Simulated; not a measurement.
# BaTiO3 (R3m): the gap under strain at three levels

Wanted: gap changes of BaTiO3 (R3m) under several strains (per length; ions relaxed at each).

Main program and level: unnamed code; a semilocal functional, HSE06 and G0W0, plane waves, PAW.

## Step 1: Starting point

Symmetry: R3m, No. 160, trigonal system. The conventional cell has a = 5.655 Å, b = 5.655 Å, c = 6.955 Å, α = 90.00°, β = 90.00°, γ = 120.00°. Ba has 12 O at 2.75 to 2.92 Å nearest. Nearest to Ti lie 6 O at 1.87 to 2.15 Å. O has 2 Ti at 1.87 to 2.15 Å and 4 Ba at 2.75 to 2.92 Å nearest. Farther neighbours and most contacts between anions are not listed.

The cell is from the Crystallography Open Database; the positions were relaxed with LDA. Spin-orbit coupling is left out unless a step names it.

## Step 2: Unstrained: LDA

This step: DFT, LDA, plane waves, PAW; PAW set soft_1.

input.yaml reads:

```yaml
crystal:
  lattice:
    - [2.8273666084, 1.6323808724, 2.3183934932]
    - [-2.8273666084, 1.6323808724, 2.3183934932]
    - [0.0, -3.2647617449, 2.3183934932]
  atoms:
    - { symbol: Ba, position: [-0.00423001, -0.00423001, -0.00423001] }
    - { symbol: Ti, position: [0.4837690711, 0.4837690711, 0.4837690711] }
    - { symbol: O, position: [0.510350081, 0.510350081, 0.0189607769] }
    - { symbol: O, position: [0.0189607769, 0.510350081, 0.510350081] }
    - { symbol: O, position: [0.510350081, 0.0189607769, 0.510350081] }
kpoints:
  mp_grid: { grid: [6, 6, 6] }
  band_path:
    path:
      - [0.0, 0.0, 0.0]
      - [0.5, 0.5, 0.5]
      - [0.50282879, 0.49717121, 0.5]
      - [0.5, -0.49717121, 0.49717121]
      - [0.5, 0.0, 0.0]
      - [0.49858561, -0.49858561, 0.0]
      - [0.50141439, 0.0, 0.49858561]
      - [0.049858561, -0.049858561, 0.0]
    npoints: 1
hamiltonian:
  xc: lda
  pseudopotentials: { kind: paw, paw: { folder: soft_1 }, xc_functional: pbe }
scf:
  occupations: { method: fermi_dirac, width: 0.02 }
  n_extra_bands: 5
output:
  eigenvalues: true
```

Started as:

```bash
$ dft run input.yaml --threads 3 --pin off --max-ram 92160MiB --backend cuda --events-out ev --progress --plain --runs-dir out --devices 1 --max-vram 13GiB
```

Numbers of over 12 decimals in the logs are rounded to 6 here.

Output:

```text
scf.n_extra_bands = 5 over 20 filled bands (N_el = 40.0): the run solves 25 bands
GPUs: using 1 of 1 available (devices: 1).
Engine: dft, x86_64-unknown-linux-gnu
Pseudopotentials: kind: paw
Pseudopotential: Ba, paw, valence charge 10, recommended cutoff 420 eV (normal), soft_1/Ba.paw
Pseudopotential: Ti, paw, valence charge 12, recommended cutoff 420 eV (normal), soft_1/Ti.paw
Pseudopotential: O, paw, valence charge 6, recommended cutoff 420 eV (normal), soft_1/O.paw
Functional definition: SPW92
  exchange = slater_x
  correlation = pw_c
device memory: the entry about to start is reckoned to put 1.1 GiB on a device that reports 45.7 GiB free (of which the cap on the GPU budget leaves the run 13.0 GiB)
GPU FFT provider: cuFFT
GPU libraries: cuBLAS 13.8.2, cuFFT 12.4.0, cuSOLVER 12.3.4
Crystal: 5 atoms, lattice volume = 64.201 Å³
Basis set: ecut = 420 eV, 1237 PW (Γ)
Bands: 25, of which v1, the nominal top of the filled ones, is band 20 counted from 1 (19 counted from 0)
Symmetry: 6 space group operations
Space group: R3m (ITA 160), of the structure as read, at distance tolerance 4.0e-5 Å
k-points: 32 of 216 (time reversal used)
Non-local potential: Ba, projectors of the file, l = 0: 3, l = 1: 2, l = 2: 2, l = 3: 2
Non-local potential: Ti, projectors of the file, l = 0: 3, l = 1: 2, l = 2: 3, l = 3: 1
Non-local potential: O, projectors of the file, l = 0: 2, l = 1: 2, l = 2: 1
PAW form: soft (Blöchl's): semilocal exchange-correlation on the pseudo side does not see the compensation charge
PAW frozen core: Ba, regenerated for the run's functional, and the local potential with it (the file was generated under x = pbe(κ = 0.804, μ = 0.219515), c = pbe(β = 0.066725))
PAW frozen core: Ti, regenerated for the run's functional, and the local potential with it (the file was generated under x = pbe(κ = 0.804, μ = 0.219515), c = pbe(β = 0.066725))
PAW frozen core: O, regenerated for the run's functional, and the local potential with it (the file was generated under x = pbe(κ = 0.804, μ = 0.219515), c = pbe(β = 0.066725))
PAW one-centre angular grid: Ba, 194 points (default); XC on 64 Gauss nodes
PAW one-centre angular grid: Ti, 590 points (default); XC on 64 Gauss nodes
PAW one-centre angular grid: O, 110 points (default); XC on 64 Gauss nodes
Initial density: superposition of atomic densities (chi_scale 0.1, normalization cell, long waves kept (reshape's long-wave potential 0.00 eV rms))
Initial wavefunctions: pseudopotential atomic-orbital guess
GPU buffer pool allocated for 19683 grid points (all kernels)
GPU transforms: local potential and band sums: pruned to the plane-wave sphere, on 27×27×27
Functional: x = slater, c = lda
SCF iter   1: F=—  HF=-9905.097161 eV  |F-HF|=—  |Δ(HF+E_count)|=         —  Δρ=5.57e-2  dr2=1.92e0  ethr=3.10e-3  ⟨swp⟩=8.9  Hψ=4239  notcnv=0
preconditioner: auto → Resta (q_TF=auto, 2.521 Å⁻¹)  ε∞=5.8  [insulator: Δε(μ)=2.631 eV  Ē_g=11.532 eV  σ=0.020 eV  W_gap=1.00  n_scr=18 (ndim 8)  ℏωp=25.4 eV  f_vac=0.000  D(μ)=0.00/eV (n_scr^D=0)  ε∞_Penn≈5.8]
SCF iter   2: F=—  HF=-9904.719071 eV  |F-HF|=—  |Δ(HF+E_count)|=   3.78e-1  Δρ=2.48e-2  dr2=5.65e-1  ethr=3.10e-3  ⟨swp⟩=2.2  Hψ=1447  notcnv=0  defer=32
SCF iter   3: F=—  HF=-9904.607992 eV  |F-HF|=—  |Δ(HF+E_count)|=   1.11e-1  Δρ=7.71e-3  dr2=6.17e-2  ethr=1.41e-3  ⟨swp⟩=2.3  Hψ=2374  notcnv=0  defer=32
SCF iter   4: F=—  HF=-9904.589740 eV  |F-HF|=—  |Δ(HF+E_count)|=   1.83e-2  Δρ=1.64e-3  dr2=1.46e-3  ethr=1.54e-4  ⟨swp⟩=2.3  Hψ=1419  notcnv=0  defer=32
SCF iter   5: F=—  HF=-9904.589615 eV  |F-HF|=—  |Δ(HF+E_count)|=   1.24e-4  Δρ=2.65e-4  dr2=3.81e-5  ethr=3.65e-6  ⟨swp⟩=2.2  Hψ=1268  notcnv=0  defer=32
SCF iter   6: F=—  HF=-9904.589813 eV  |F-HF|=—  |Δ(HF+E_count)|=   1.98e-4  Δρ=3.81e-5  dr2=9.10e-7  ethr=9.52e-8  ⟨swp⟩=2.6  Hψ=1292  notcnv=0  defer=32
SCF iter   7: F=-9904.589813 eV  HF=-9904.589813 eV  |F-HF|=2.20e-8  |Δ(HF+E_count)|=   9.94e-8  Δρ=9.20e-6  dr2=4.17e-8  ethr=2.50e-10  ⟨swp⟩=9.0  Hψ=3009  notcnv=0
SCF 1 converged in 7 iterations: F = -9904.589813 eV  dr2 = 4.17e-8
[...]
device memory: the entry about to start is reckoned to put 0.9 GiB on a device that reports 42.0 GiB free (of which the cap on the GPU budget leaves the run 13.0 GiB)
NSCF: frozen V_eff on 8 k-points
SCF converged after 7 iterations
Free energy (F): -9904.589813 eV
Harris-Foulkes:  -9904.589813 eV  (|F-HF|=2.20e-8)
Internal energy: -9904.589813 eV  (E = F + TS)
E sigma→0 (E₀):  -9904.589813 eV
Fermi energy:    11.035160 eV
--- Per-component energies (eV) ---
  E_band       = -150.967758
  E_kinetic    = 943.249160
  E_local      = -2205.823620  (includes V_loc(G=0)·N_el)
  E_nonlocal   = 321.020252
  E_hartree    = 843.952877
  E_xc         = -526.134794
  E_vxc        = -549.382414  (∫ρ·V_xc dr)
  E_paw        = -6473.597102  (= ΣΔE_a)
  E_vpaw       = -347.946676  (= ΣTr[D̂ρ^β])
  E_aug_tail   = 0.002241  (compensation charges beyond the density's cutoff)
  E_ewald      = -2808.158062
  E_core_change = 0.899235  (= ΣΔE_core)
  E_smearing   = -0.000000  (= −TS)
  E_closure    = -0.000000  (closes the sum)
  Σ components = -9904.589813   (vs F -9904.589813, Δ=0.00e0)
--- Band table (eV; the first three rows and the last of 32) ---
  k-point 0: bands = [... 16 lower, 8.7116, 9.2674, 9.4199, 9.4199, 12.2520, 12.2520, 12.4317, 14.4619, ... 1 higher]
  k-point 1: bands = [... 16 lower, 8.5335, 8.8765, 9.3050, 9.3345, 12.2970, 12.6240, 12.6486, 14.4576, ... 1 higher]
  k-point 2: bands = [... 16 lower, 8.2022, 8.3689, 8.9993, 9.0971, 12.3763, 13.2704, 13.3889, 14.4409, ... 1 higher]
  k-point 31: bands = [... 16 lower, 7.5405, 9.7831, 9.7831, 9.8103, 14.1789, 14.3487, 14.3487, 16.4633, ... 1 higher]
```

Wall time 7.8 s (1 × NVIDIA H100 80GB HBM3 (shared by 6 runs) with 3 threads of AMD EPYC 7R13 (Zen 3), shared host); peak memory 0.89 GiB; 5 s of CPU time.

The column dr2 measures how far the density is from self-consistency, as an energy; F and HF (Harris–Foulkes) agree once it is small.

Numbers from this step:

* gap: 2.442 eV
* valence top at: T
* conduction bottom at: Γ
* least direct gap: 2.799 eV

The gap is indirect, with the least direct gap 0.36 eV higher.

## Step 3: Unstrained: G0W0

G0W0 replaces the xc potential by the self-energy, built once from these orbitals. Only a window of levels is corrected, while the sums run over the empty bands that the input names. This step takes PAW set soft_1 files.

This step: G0W0 on LDA, plane waves, PAW; PAW set soft_1.

input.yaml, the sections that differ from step 2:

```yaml
kpoints:
  mp_grid: { grid: [4, 4, 4] }
scf:
  occupations: { method: fixed }
gw:
  n_empty_bands: 241
  ecut_chi: 140
  qp_bands: [v2, c2]
  qp_kpoints: band_edges
  screening: { model: contour_deformation }
# crystal, hamiltonian: as in step 2
# output: removed
```

Output:

```text
GPUs: using 1 of 1 available (devices: 1).
[...]
GPU FFT provider: cuFFT
GPU libraries: cuBLAS 13.8.2, cuFFT 12.4.0, cuSOLVER 12.3.4
Crystal: 5 atoms, lattice volume = 64.201 Å³
Basis set: ecut = 420 eV, 1237 PW (Γ)
Bands: 25, of which v1, the nominal top of the filled ones, is band 20 counted from 1 (19 counted from 0)
Symmetry: 6 space group operations
[...]
k-points: 13 of 64 (time reversal used)
[...]
GPU buffer pool allocated for 19683 grid points (all kernels)
[...]
SCF iter   1: F=—  HF=-9905.095851 eV  |F-HF|=—  |Δ(HF+E_count)|=         —  Δρ=5.57e-2  dr2=1.92e0  ethr=3.10e-3  ⟨swp⟩=4.8  Hψ=1258  notcnv=0  defer=26
[...]
SCF iter   8: F=-9904.588527 eV  HF=-9904.588527 eV  |F-HF|=9.20e-9  |Δ(HF+E_count)|=   4.09e-8  Δρ=6.66e-6  dr2=2.06e-8  ethr=2.50e-10  ⟨swp⟩=8.5  Hψ=1336  notcnv=0
SCF 1 converged in 8 iterations: F = -9904.588527 eV  dr2 = 2.06e-8
[...]
NSCF: frozen V_eff on 13 k-points, pencils in batches of 32, up to order 100
[...]
NSCF: frozen V_eff on 13 k-points
G₀W₀ screening: q 1/13
[... further progress lines ...]
[...]
SCF converged after 8 iterations
Free energy (F): -9904.588527 eV
[...]
Internal energy: -9904.588527 eV  (E = F + TS)
E sigma→0 (E₀):  -9904.588527 eV
Fermi energy:    9.810173 eV
[...]
--- Band table (eV; the first three rows and the last of 13) ---
  k-point 0: bands = [... 16 lower, 8.7114, 9.2671, 9.4200, 9.4200, 12.2522, 12.2522, 12.4320, 14.4621, ... 1 higher]
  k-point 1: bands = [... 16 lower, 8.3570, 8.5960, 9.1608, 9.1976, 12.3409, 12.9265, 13.0241, 14.4518, ... 1 higher]
  k-point 2: bands = [... 16 lower, 8.0773, 8.2158, 8.8510, 9.0034, 12.4103, 13.6364, 13.7577, 14.4180, ... 1 higher]
  k-point 12: bands = [... 16 lower, 7.5403, 9.7826, 9.7826, 9.8102, 14.1797, 14.3491, 14.3491, 16.4634, ... 1 higher]
--- G₀W₀: contour deformation, 6 samples at zero and on the imaginary axis and 1 off it, 64 q-points, 241 empty bands' worth ---
  eigenvalues of the whole cell's RPA ε∞ on this k-mesh (on a slab, of 1 + 4πα/V) = 5.2551, 5.7781, 5.7781; static W/v taken at q = 0 is 0.178664
  bands read: the sum over 261 bands ends inside a degenerate multiplet in 2 slots, whose members it reads at an even weight; the widest, k=7: bands 261 to 262 (counted from 1) at 1/2 each
  gw.qp_kpoints: band_edges: 9 of 13 stored k-points solved, in 1 pass; an edge of the gap read off the rows below is read off those points alone
    valence top: of the k-points left out ik 11 came nearest to being solved in a further pass, in band 20 (counted from 1, as in the quasiparticle table): it holds the edge there only if its correction is more favourable than any solved in that band by at least 0.463 eV; those differ by 0.077 eV
    conduction bottom: of the k-points left out ik 9 came nearest to being solved in a further pass, in band 21 (counted from 1, as in the quasiparticle table): it holds the edge there only if its correction is more favourable than any solved in that band by at least 0.898 eV; those differ by 0.052 eV
    ik  band        ε_KS         Σx   Σc(E_QP)       V_xc       Z   E_QP_lin       E_QP  E_QP is
     0    19      9.4200   -25.7636     4.0983   -21.4344  0.7317     9.1882     9.1891  root
     0    20      9.4200   -25.7636     4.0983   -21.4344  0.7317     9.1882     9.1891  root
     0    21     12.2522   -13.0871    -6.1299   -20.7042  0.7435    13.7793    13.7394  root
     0    22     12.2522   -13.0871    -6.1299   -20.7042  0.7435    13.7793    13.7394  root
     1    19      9.1608   -25.1737     3.9903   -20.9500  0.7296     8.9264     8.9274  root
     1    20      9.1976   -25.7853     4.2477   -21.2807  0.7297     8.9396     8.9408  root
     1    21     12.3409   -13.3021    -6.1755   -20.9685  0.7409    13.8731    13.8318  root
     1    22     12.9265   -13.9600    -6.4691   -21.9393  0.7270    14.4860    14.4366  root
[...]
12    19      9.7826   -25.7330     4.5817   -20.8760  0.7243     9.5060     9.5073  root
    12    20      9.8102   -25.7655     4.5921   -20.8974  0.7245     9.5327     9.5341  root
    12    21     14.1797   -14.6196    -7.5680   -23.7117  0.6902    15.7831    15.7037  root
    12    22     14.3491   -14.7136    -7.6664   -23.9130  0.6867    15.9651    15.8822  root
```

Elapsed: 15 s, on 1 × NVIDIA H100 80GB HBM3 (shared by 6 runs) with 3 threads; peak memory 1.2 GiB; 22 s of CPU time.

This step gave:

| Item | Value |
| --- | --- |
| bands summed | 261 |
| RPA ε∞ on this mesh (eigenvalues) | 5.255, 5.778, 5.778 |
| plane waves in the screening matrix | 251 |
| q-points in the mesh | 64 |
| G0W0 gap on the mesh | 4.205 eV |
| k of the valence top | -0.5, -0.5, -0.5 |
| k of the conduction bottom | 0, 0, 0 |
| starting gap on the mesh | 2.442 eV |
| Z at the valence top | 0.7245 |
| Z at the conduction bottom | 0.7435 |
| least direct G0W0 gap on the computed points | 4.550 eV |

The gap on the mesh goes from 2.44 eV to 4.21 eV, a correction of +1.76 eV. Between the two edge states, bare exchange in place of the xc potential would open the gap by 12.49 eV, and correlation takes back 10.72 eV.

## Step 4: Unstrained: HSE06

HSE06 mixes in a quarter of exact exchange at short range. Exchange couples all pairs of k points, which makes a full band path dear, so levels are read on the mesh and at chosen points.

This step: DFT, HSE06, plane waves, PAW; PAW set soft_1.

input.yaml, as its differences from that of step 3:

```diff
@@ -13,12 +13,24 @@
   mp_grid: { grid: [4, 4, 4] }
+  band_path:
+    path:
+      - [0.0, 0.0, 0.0]
+      - [0.5, 0.5, 0.5]
+      - [0.50282879, 0.49717121, 0.5]
+      - [0.5, -0.49717121, 0.49717121]
+      - [0.5, 0.0, 0.0]
+      - [0.49858561, -0.49858561, 0.0]
+      - [0.50141439, 0.0, 0.49858561]
+      - [0.049858561, -0.049858561, 0.0]
+    npoints: 1
 hamiltonian:
-  xc: lda
-  pseudopotentials: { kind: paw, paw: { folder: soft_1 }, xc_functional: pbe }
+  xc: hse06
+  pseudopotentials: { kind: paw, paw: { folder: soft_1 } }
 scf:
   occupations: { method: fixed }
-gw:
-  n_empty_bands: 241
-  ecut_chi: 140
-  qp_bands: [v2, c2]
-  qp_kpoints: band_edges
-  screening: { model: contour_deformation }
+  n_extra_bands: 5
+output:
+  eigenvalues: true
+  write_density: true
+  write_potential: true
+  elf: true
+  volumetric_format: npy
```

Output:

```text
[...]
GPUs: using 1 of 1 available (devices: 1).
[...]
davidson cushion auto → on  (no smearing: the cushion is to keep the highest requested band from converging to the state above it; pin scf.eigensolver.cushion to override)
[...]
GPU FFT provider: cuFFT
GPU libraries: cuBLAS 13.8.2, cuFFT 12.4.0, cuSOLVER 12.3.4
Crystal: 5 atoms, lattice volume = 64.201 Å³
Basis set: ecut = 420 eV, 1237 PW (Γ)
Bands: 25, of which v1, the nominal top of the filled ones, is band 20 counted from 1 (19 counted from 0)
Symmetry: 6 space group operations
[...]
k-points: 13 of 64 (time reversal used)
[...]
GPU buffer pool allocated for 19683 grid points (all kernels)
[...]
SCF iter   1: F=—  HF=-10159.880839 eV  |F-HF|=—  |Δ(HF+E_count)|=         —  Δρ=4.68e-2  dr2=1.49e0  ethr=1.00e-1  ⟨swp⟩=4.8  Hψ=969  notcnv=0
[...]
SCF iter   6: F=-10159.765087 eV  HF=-10159.765084 eV  |F-HF|=2.76e-6  |Δ(HF+E_count)|=   1.16e-3  Δρ=2.90e-4  dr2=3.08e-5  ethr=2.71e-6  ⟨swp⟩=4.2  Hψ=972  notcnv=0
SCF 1 stopped early in 6 iterations: F = -10159.765087 eV  dr2 = 3.08e-5
[...]
GPU FFT provider: cuFFT
GPU libraries: cuBLAS 13.8.2, cuFFT 12.4.0, cuSOLVER 12.3.4
[...]
GPU buffer pool allocated for 19683 grid points (all kernels)
[...]
Exchange kernel: α = 0.2500, screened, ω = 0.2079 Å⁻¹, Wigner–Seitz truncation, v(0) = 1034.9092 eV·Å³, q-mesh 4×4×4, nearest image of the exchange supercell L = 16.02 Å, pair-density grid 20×20×20, without the augmentation charges, whose exchange is taken in its separable form by FFT convolution over the k-point mesh (sized by the pseudopotential files, 27×27×27 at the most), smooth part of the exact exchange by density-matrix convolution in up to 2.58 GiB of GPU memory as planned if the GPU has room (build and FFT work areas not counted)
Frozen-core exchange: fock
SCF iter   1: F=—  HF=-10163.839548 eV  |F-HF|=—  |Δ(HF+E_count)|=         —  Δρ=2.84e-2  dr2=7.83e-1  ethr=7.69e-7  ⟨swp⟩=9.1  Hψ=1988  notcnv=0
[...]
SCF iter   9: F=-10163.670040 eV  HF=-10163.670041 eV  |F-HF|=1.31e-6  |Δ(HF+E_count)|=   4.25e-5  Δρ=4.38e-5  dr2=1.37e-5  ethr=2.61e-7  ⟨swp⟩=3.0  Hψ=870  notcnv=0
SCF 2 stopped early in 9 iterations: F = -10163.670040 eV  dr2 = 1.37e-5
hybrid outer 1: dexx = +2.846e-2 eV, tail = 9.17e-5 eV
GPU FFT provider: cuFFT
GPU libraries: cuBLAS 13.8.2, cuFFT 12.4.0, cuSOLVER 12.3.4
GPU buffer pool allocated for 19683 grid points (all kernels)
[...]
Frozen-core exchange: fock
SCF iter   1: F=—  HF=-10163.669305 eV  |F-HF|=—  |Δ(HF+E_count)|=         —  Δρ=9.48e-5  dr2=2.87e-6  ethr=1.15e-6  ⟨swp⟩=3.0  Hψ=789  notcnv=0
[...]
SCF iter   3: F=-10163.669308 eV  HF=-10163.669308 eV  |F-HF|=1.16e-10  |Δ(HF+E_count)|=   1.79e-7  Δρ=1.99e-5  dr2=7.27e-8  ethr=1.62e-10  ⟨swp⟩=2.9  Hψ=1505  notcnv=0
SCF 3 converged in 3 iterations: F = -10163.669308 eV  dr2 = 7.27e-8
hybrid outer 2: dexx = +2.413e-6 eV, tail = 2.41e-7 eV, Δε = 4.01e-3 eV (about 2.17e-4 eV left of the loop's levels)
the search or the solves at the SCF's close seem to have found levels that the self-consistency loop had missed (the run counts 1). By its estimate they hold under 1e-12 electrons; where the run keeps them, the occupations were computed again with them
[...]
hybrid SCF converged: 2 outer / 12 inner (+6 warm-up), last move |dexx| = 2.41e-6 eV, tail = 2.41e-7 eV
Stability not checked: this state was not tested for a lower state beside it, because the functional holds exact exchange (a hybrid, or Hartree-Fock), whose exchange loop this test does not read (fock_operator; see scf.lower_state_search)
Free energy (F): -10163.669308 eV
Frozen-core exchange: fock
[...]
Internal energy: -10163.669308 eV  (E = F + TS)
E sigma→0 (E₀):  -10163.669308 eV
Fermi energy:    9.162670 eV
[...]
--- Band table (eV; the first three rows and the last of 13) ---
  k-point 0: bands = [... 16 lower, 7.9967, 8.6465, 8.7604, 8.7604, 13.1479, 13.1479, 13.3152, 15.2515, ... 1 higher]
  k-point 1: bands = [... 16 lower, 7.6630, 7.8873, 8.5076, 8.5122, 13.2394, 13.8593, 13.9696, 15.2452, ... 1 higher]
  k-point 2: bands = [... 16 lower, 7.3821, 7.5055, 8.1567, 8.2767, 13.3229, 14.6540, 14.7871, 15.2079, ... 1 higher]
  k-point 12: bands = [... 16 lower, 6.7745, 9.1359, 9.1359, 9.1627, 15.2786, 15.4707, 15.4707, 17.4737, ... 1 higher]
```

The job ended after 17 s (1 × NVIDIA H100 80GB HBM3 (shared by 6 runs) with 3 threads; peak memory 1.2 GiB; 25 s of CPU time).

Numbers from this step:

```
gap                     : 3.985 eV
valence top at          : T
conduction bottom at    : Γ
least direct gap        : 4.337 eV
exact-exchange fraction : 0.25
```

The gap stands +1.54 eV against LDA.

(Part 1 of 3 ends here.)

[Paths, hosts, dates, memory and timing lines, banners, echoed tables and standing remarks are left out of the program output.]

[Logs are printed without paths, hosts, clocks, repeated set-up lines and the standing remarks that a program may print on its own settings, such as how far it seeks lower states.]

[Runs of the session that timed out or met a known fault of the program may be left out.]

[Cells called generated may have been cut or substituted from an entry of the Crystallography Open Database or the Materials Project.]

[Hosts, paths, dates, database ids (printed as entryN), source tags and the programs' standing remarks are cut or masked in the printed files.]
